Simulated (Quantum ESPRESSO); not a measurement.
# 2H-WSeTe, 1 layer, stepped through the field along the normal, part 2 of 4

Wanted: a table for 2H-WSeTe, 1 layer against the field along the normal, and what can be fitted to it.

Quantum ESPRESSO 7.5; plane-wave DFT, PBE, PseudoDojo fully relativistic norm-conserving pseudopotentials.

So far. Step 2 (Variable-cell relaxation of the reference):  The last row is no step: it is a fresh SCF in the final cell with a new plane-wave basis, +1 meV from the row before.

## Step 3: Self-consistent run, 0 V/Å

The self-consistent run of this member.

Level of this step: plane-wave DFT, PBE, PseudoDojo fully relativistic norm-conserving pseudopotentials (Quantum ESPRESSO 7.5).

Input file m0.scf.in:

```
&control
  prefix = 'm0.scf'
  outdir = './out'
  pseudo_dir = './pseudo'
  calculation = 'scf'
  tprnfor = .true.
  tefield = .true.
  dipfield = .true.
/
&system
  ibrav = 0
  nat = 3
  ntyp = 3
  ecutwfc = 78
  ecutrho = 312
  occupations = 'smearing'
  smearing = 'fd'
  degauss = 0.002
  edir = 3
  emaxpos = 0.97
  eopreg = 0.04
  eamp = 0.0
  noncolin = .true.
  lspinorb = .true.
  nbnd = 52
/
&electrons
  conv_thr = 1e-09
  mixing_beta = 0.4
  electron_maxstep = 120
  mixing_mode = 'plain'
/
ATOMIC_SPECIES
  Te  127.6000  Te.dojo-fr-pbe-0.4-standard.upf
  W   183.8400  W.dojo-fr-pbe-0.4-standard.upf
  Se  78.9710  Se.dojo-fr-pbe-0.4-standard.upf
CELL_PARAMETERS angstrom
  3.40173776400000 0.00000000000000 0.00000000000000
  -1.70086888200000 2.94599132000000 0.00000000000000
  0.00000000000000 0.00000000000000 20.85754675600000
ATOMIC_POSITIONS crystal
  Te  0.333333333300 0.666666666700 0.415599578200
  W   0.000000000000 0.000000000000 0.506238556500
  Se  0.333333333300 0.666666666700 0.584354339000
K_POINTS automatic
  6 6 1 0 0 0
```

The run is started by

```
$ OMP_NUM_THREADS=1 mpirun -n 4 pw.x -nk 2 -in m0.scf.in > m0.scf.out
```

Log:

```text
[banner, memory and clock lines left out]
Program PWSCF v.7.5 starts
[citation notice left out]

[...]
bravais-lattice index     =            0
     lattice parameter (alat)  =       6.4284  a.u.
     unit-cell volume          =    1410.5618 (a.u.)^3
     number of atoms/cell      =            3
     number of atomic types    =            3
     number of electrons       =        46.00
     number of Kohn-Sham states=           52
     kinetic-energy cutoff     =      78.0000  Ry
     charge density cutoff     =     312.0000  Ry
     scf convergence threshold =      1.0E-09
     mixing beta               =       0.4000
     number of iterations used =            8  plain     mixing
     Exchange-correlation= PBE
                           (   1   4   3   4   0   0   0)
     Non magnetic calculation with spin-orbit

[...]
PseudoPot. # 1 for Te read from file:
     ./pseudo/Te.dojo-fr-pbe-0.4-standard.upf
     Pseudo is Norm-conserving + core correction, Zval = 16.0
     Generated using ONCVPSP code by D. R. Hamann
     Using radial grid of 1324 points, 10 beta functions with:
                l(1) =   0
                l(2) =   0
                l(3) =   1
                l(4) =   1
                l(5) =   1
                l(6) =   1
                l(7) =   2
                l(8) =   2
                l(9) =   2
               l(10) =   2

     PseudoPot. # 2 for W  read from file:
     ./pseudo/W.dojo-fr-pbe-0.4-standard.upf
     Pseudo is Norm-conserving + core correction, Zval = 14.0
     Generated using ONCVPSP code by D. R. Hamann
     Using radial grid of 1396 points, 14 beta functions with:
                l(1) =   0
                l(2) =   0
                l(3) =   1
                l(4) =   1
                l(5) =   1
                l(6) =   1
                l(7) =   2
                l(8) =   2
                l(9) =   2
               l(10) =   2
               l(11) =   3
               l(12) =   3
               l(13) =   3
               l(14) =   3

     PseudoPot. # 3 for Se read from file:
     ./pseudo/Se.dojo-fr-pbe-0.4-standard.upf
     Pseudo is Norm-conserving + core correction, Zval = 16.0
     Generated using ONCVPSP code by D. R. Hamann
     Using radial grid of 1214 points, 10 beta functions with:
                l(1) =   0
                l(2) =   0
                l(3) =   1
                l(4) =   1
                l(5) =   1
                l(6) =   1
                l(7) =   2
                l(8) =   2
                l(9) =   2
               l(10) =   2

     atomic species   valence    mass     pseudopotential
     Te               16.00   127.60000     Te( 1.00)
     W                14.00   183.84000     W ( 1.00)
     Se               16.00    78.97100     Se( 1.00)

     No symmetry found

[...]
number of k points=    20  Fermi-Dirac smearing, width (Ry)=  0.0020
[...]
Dense  grid:   131141 G-vectors     FFT dimensions: (  40,  40, 225)

     Initial potential from superposition of free atoms

     starting charge      45.9992, renormalised to      46.0000

     negative rho (up, down):  4.646E-05 0.000E+00

     Adding external electric field

     Computed dipole along edir(3) :
        Dipole               -0.0004 Ry au,         -0.0010 Debye
        Dipole field         -0.0000 Ry au,

        Potential amp.        0.0003 Ry
        Total length         37.8384 bohr

     Starting wfcs are   56 randomized atomic wfcs

     per-process dynamical memory:   230.8 Mb

     Self-consistent Calculation

     iteration #  1     ecut=    78.00 Ry     beta= 0.40
     Davidson diagonalization with overlap
     ethr =  1.00E-02,  avg # of iterations =  2.5

     Threshold (ethr) on eigenvalues was too large:
     Diagonalizing with lowered threshold

     Davidson diagonalization with overlap
     ethr =  2.64E-04,  avg # of iterations =  4.0

     negative rho (up, down):  2.415E-05 0.000E+00

     Adding external electric field

     Computed dipole along edir(3) :
        Dipole               -0.4737 Ry au,         -1.2040 Debye
        Dipole field         -0.0042 Ry au,

        Potential amp.        0.3193 Ry
        Total length         37.8384 bohr

     total energy              =    -604.04928326 Ry
     estimated scf accuracy    <       0.15368507 Ry

     iteration #  2     ecut=    78.00 Ry     beta= 0.40
[...]
negative rho (up, down):  1.838E-05 0.000E+00

[...]
Dipole                0.0155 Ry au,          0.0395 Debye
[...]
total energy              =    -604.01034963 Ry
     estimated scf accuracy    <       0.97884608 Ry

     iteration #  3     ecut=    78.00 Ry     beta= 0.40
[...]
negative rho (up, down):  1.208E-05 0.000E+00

[...]
Dipole               -0.0880 Ry au,         -0.2237 Debye
[...]
total energy              =    -604.09816328 Ry
     estimated scf accuracy    <       0.03802541 Ry

     iteration #  4     ecut=    78.00 Ry     beta= 0.40
[...]
negative rho (up, down):  3.247E-06 0.000E+00

[...]
Dipole               -0.0690 Ry au,         -0.1753 Debye
[...]
total energy              =    -604.10277927 Ry
     estimated scf accuracy    <       0.01016128 Ry

     iteration #  5     ecut=    78.00 Ry     beta= 0.40
[...]
negative rho (up, down):  6.307E-07 0.000E+00

[...]
Dipole               -0.0720 Ry au,         -0.1830 Debye
[...]
total energy              =    -604.10381159 Ry
     estimated scf accuracy    <       0.00052738 Ry

     iteration #  6     ecut=    78.00 Ry     beta= 0.40
[...]
negative rho (up, down):  1.316E-07 0.000E+00

[...]
Dipole               -0.0768 Ry au,         -0.1953 Debye
[...]
total energy              =    -604.10390516 Ry
     estimated scf accuracy    <       0.00028719 Ry

[...]
iteration # 10     ecut=    78.00 Ry     beta= 0.40
[...]
Dipole               -0.0742 Ry au,         -0.1885 Debye
[...]
total energy              =    -604.10396727 Ry
     estimated scf accuracy    <       0.00000010 Ry

     iteration # 11     ecut=    78.00 Ry     beta= 0.40
[...]
Dipole               -0.0742 Ry au,         -0.1886 Debye
[...]
total energy              =    -604.10396728 Ry
     estimated scf accuracy    <          5.3E-09 Ry

     iteration # 12     ecut=    78.00 Ry     beta= 0.40
[...]
Dipole               -0.0742 Ry au,         -0.1886 Debye
[...]
total energy              =    -604.10396728 Ry
     estimated scf accuracy    <          1.6E-09 Ry

     iteration # 13     ecut=    78.00 Ry     beta= 0.40
[...]
Dipole               -0.0742 Ry au,         -0.1887 Debye
[...]
End of self-consistent calculation

          k = 0.0000 0.0000 0.0000 ( 16305 PWs)   bands (ev):

   -72.7980 -72.7980 -47.0890 -47.0890 -47.0518 -47.0518 -46.2035 -46.2035
   -46.1718 -46.1718 -46.1545 -46.1545 -44.1992 -44.1992 -36.5999 -36.5999
   -36.5503 -36.5503 -35.1496 -35.1496 -35.1139 -35.1139 -35.0891 -35.0891
   -34.4554 -34.4554 -34.3467 -34.3467 -13.1562 -13.1562 -11.6854 -11.6854
    -4.9646  -4.9646  -1.5202  -1.5202  -1.3139  -1.3139  -1.1312  -1.1312
    -0.0412  -0.0412   0.3292   0.3292   0.7635   0.7635   3.7210   3.7210
     3.9570   3.9570   4.2956   4.2956

          k = 0.0000 0.1925 0.0000 ( 16357 PWs)   bands (ev):

   -72.7965 -72.7965 -47.0888 -47.0888 -47.0517 -47.0517 -46.2034 -46.2027
   -46.1722 -46.1722 -46.1547 -46.1539 -44.2079 -44.2046 -36.5976 -36.5976
   -36.5535 -36.5495 -35.1521 -35.1418 -35.1159 -35.1151 -35.0901 -35.0867
   -34.4638 -34.4472 -34.3788 -34.3762 -12.8352 -12.7928 -11.3965 -11.3698
    -4.5075  -4.4717  -2.3545  -2.3011  -1.7617  -1.5411  -1.0951  -1.0893
    -0.6602  -0.2962  -0.1142  -0.0199   0.5068   0.6157   3.0043   3.0305
     3.4171   3.5347   3.6763   3.7950

[...]
the Fermi energy is     1.7364 ev

!    total energy              =    -604.10396728 Ry
     estimated scf accuracy    <          6.7E-11 Ry
     smearing contrib. (-TS)   =      -0.00000000 Ry
     internal energy E=F+TS    =    -604.10396728 Ry

     The total energy is F=E-TS. E is the sum of the following terms:
     one-electron contribution =   -2923.07172100 Ry
     hartree contribution      =    1458.52698427 Ry
     xc contribution           =    -130.93691036 Ry
     ewald contribution        =     991.37763070 Ry
     electric field correction =       0.00004910 Ry

     convergence has been achieved in  13 iterations

     Forces acting on atoms (cartesian axes, Ry/au):

     atom    1 type  1   force =    -0.00000003    0.00000002   -0.00373699
     atom    2 type  2   force =     0.00000005    0.00000000   -0.00202234
     atom    3 type  3   force =    -0.00000002   -0.00000003    0.00575933

     Total force =     0.007157     Total SCF correction =     0.000068

[...]
```

Run time: 5 min. Hardware: 4 MPI ranks of Arm Neoverse V1, shared host; peak memory 1.4 GiB.

Numbers from this step:

* free energy: -8219.2532 eV
* Fermi energy: 1.736 eV
* dipole along the normal: -0.03929 e·Å
* valence top, on the run's zero: 1.165 eV
* conduction bottom, on the run's zero: 2.338 eV
* gap by band count: 1.173 eV

## Step 4: Electrostatic potential, 0 V/Å

plot_num = 11 writes the bare and Hartree potential, from which vacuum levels or, in a crystal, the mean potential are read.

Input file m0.pot.in:

```
&inputpp
  prefix = 'm0.scf'
  outdir = './out'
  filplot = 'm0.pot.dat'
  plot_num = 11
/
```

The run is started by

```
$ OMP_NUM_THREADS=1 mpirun -n 4 pp.x -in m0.pot.in > m0.pot.out
```

Log:

```text
[banner, memory and clock lines left out]
Program POST-PROC v.7.5 starts

          URL

     ./out/m0.scf.save/

     IMPORTANT: XC functional enforced from input :
     Exchange-correlation= PBE
                           (   1   4   3   4   0   0   0)
     Any further DFT definition will be discarded
     Please, verify this is what you really want

     Adding external electric field

     Computed dipole along edir(3) :
        Dipole               -0.0742 Ry au,         -0.1887 Debye
        Dipole field         -0.0007 Ry au,

        Potential amp.        0.0501 Ry
        Total length         37.8384 bohr

     Calling punch_plot, plot_num =  11

     Adding external electric field

     Computed dipole along edir(3) :
        Dipole               -0.0742 Ry au,         -0.1887 Debye
        Dipole field         -0.0007 Ry au,

        Potential amp.        0.0501 Ry
        Total length         37.8384 bohr

     Writing data to file  m0.pot.dat
     Message from routine chdens:
     namelist plot not found or invalid, exiting
```

It took 1.1 s on 4 MPI ranks; peak memory 0.09 GiB; 4 s of CPU time.

Numbers from this step:

```
slope of the potential above                                          : 3.12e-5 eV/Å
upper vacuum line continued to the top atoms, over the valence top    : 5.027 eV
slope of the potential below                                          : -5.00e-5 eV/Å
lower vacuum line continued to the bottom atoms, over the valence top : 4.317 eV
vacuum level at the upper face over the valence top of the mesh       : 5.027 eV
vacuum level at the lower face over the valence top of the mesh       : 4.317 eV
```

Electrostatic potential energy of an electron, with the sawtooth; zero at the highest filled level of the SCF mesh. Table of potential energy, planar mean by z:

z (Å), potential energy, planar mean (eV) and a bar from the least value:
```
      0.0        4.5 ##############################
      0.5        4.3 #############################
      1.0        4.3 #############################
      1.5        4.3 #############################
      2.0        4.3 #############################
      2.5        4.3 #############################
      3.0        4.3 #############################
      3.5        4.3 #############################
      4.0        4.3 #############################
      4.5        4.3 #############################
      5.0        4.3 #############################
      5.5        4.3 #############################
      6.0        4.3 #############################
      6.5        4.2 #############################
      7.0        3.7 #############################
      7.5        1.7 ###########################
      8.0       -5.7 #####################
      8.5      -16.3 ############
      9.0      -13.9 ##############
      9.5       -5.2 ######################
     10.0      -10.5 #################
     10.5      -31.1 
     11.0      -15.4 #############
     11.5       -5.9 #####################
     12.0      -11.5 ################
     12.5       -8.8 ###################
     13.0        0.5 ##########################
     13.5        4.0 #############################
     14.0        4.8 ##############################
     14.5        5.0 ##############################
     15.0        5.0 ##############################
     15.5        5.0 ##############################
     16.0        5.0 ##############################
     16.5        5.0 ##############################
     17.0        5.0 ##############################
     17.5        5.0 ##############################
     18.0        5.0 ##############################
     18.5        5.0 ##############################
     19.0        5.0 ##############################
     19.5        5.0 ##############################
     20.0        5.0 ##############################
     20.5        4.8 ##############################
```

[end of part 2 of 4]

[Logs are printed without paths, hosts, clocks, repeated set-up lines and the standing remarks that a program may print on its own settings, such as how far it seeks lower states.]

[Hosts, paths, dates, database ids (printed as entryN), source tags and the programs' standing remarks are cut or masked in the printed files.]

[Maps of the electrostatic potential energy from the unnamed code leave out the sawtooth potential of an applied field or a dipole correction, so their vacuum need not be flat; planar profiles and work functions include it.]
